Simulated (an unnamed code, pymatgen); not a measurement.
# From a powder pattern to the unit cell

A single-phase powder gives the lines below with Co Kα (mean) X-rays, λ = 1.79026 Å. It contains Cu and Ca. Its calculated density is 6.10 g/cm³.

The pattern is calculated, not measured: kinematic powder X-ray diffraction, neutral independent atoms without anomalous dispersion, Lorentz-polarisation factor of an unpolarised beam without monochromator (pymatgen; isotropic B of 0.33 Å² (Cu) and 0.53 Å² (Ca)). Listed are lines of intensity 0.1 or more between 10° and 80°.

```tsv
2θ (°)	I
26.026	3.7
37.137	3.3
45.910	100.0
53.531	46.5
60.464	1.7
66.948	1.2
79.119	27.0
```

**Task.** Index the lines, give the cell and say what the absences tell of the space group.

Take 1/d² = (2 sin θ/λ)² for each line. The values are whole multiples N of one number, 0.063278 Å⁻², so the metric is cubic with N = h² + k² + l².

```
2θ (°)  1/d² (Å⁻²)  N  hkl  a = d√N (Å)
26.026     0.06328  1  100       3.9753
37.137     0.12655  2  110       3.9754
45.910     0.18983  3  111       3.9753
53.531     0.25311  4  200       3.9754
60.464     0.31640  5  210       3.9753
66.948     0.37967  6  211       3.9753
79.119     0.50622  8  220       3.9753
```

Cell: a = 3.9753 Å; volume 62.8 Å³.

In the true structure no condition holds for general hkl: the lattice is primitive. The space group sets no further condition on zones or rows. Absences alone leave P23, Pm-3, P432, P-43m and Pm-3m; intensities must choose among them.

The cell's mass is ρV/1.6605 = 231 u, which 1 × CaCu3 (230.72 u each) matches.

The pattern was computed from this structure, CaCu3, Pm-3m (no. 221):

| site | atom | x | y | z |
| --- | --- | --- | --- | --- |
| 3c | Cu | 1/2 | 1/2 | 0 |
| 1a | Ca | 0 | 0 | 0 |

A made-up structure: cell and coordinates come from a PBEsol relaxation of a made-up starting structure.

What the underlying runs cost (CaCu3), all on 4 threads of Arm Neoverse V2, shared host:

| program | run | level | atoms | k-mesh | cutoff | wall time |
| --- | --- | --- | --- | --- | --- | --- |
| pymatgen | X-ray powder pattern | – | – | – | – | 1.1 s |
| unnamed code | cell relaxation | PBEsol, spin-polarised | 4 | 7×7×7 | 420 eV | 7.8 s |

[Logs are printed without paths, hosts, clocks, repeated set-up lines and the standing remarks that a program may print on its own settings, such as how far it seeks lower states.]

[A formula made up here can match a known compound.]
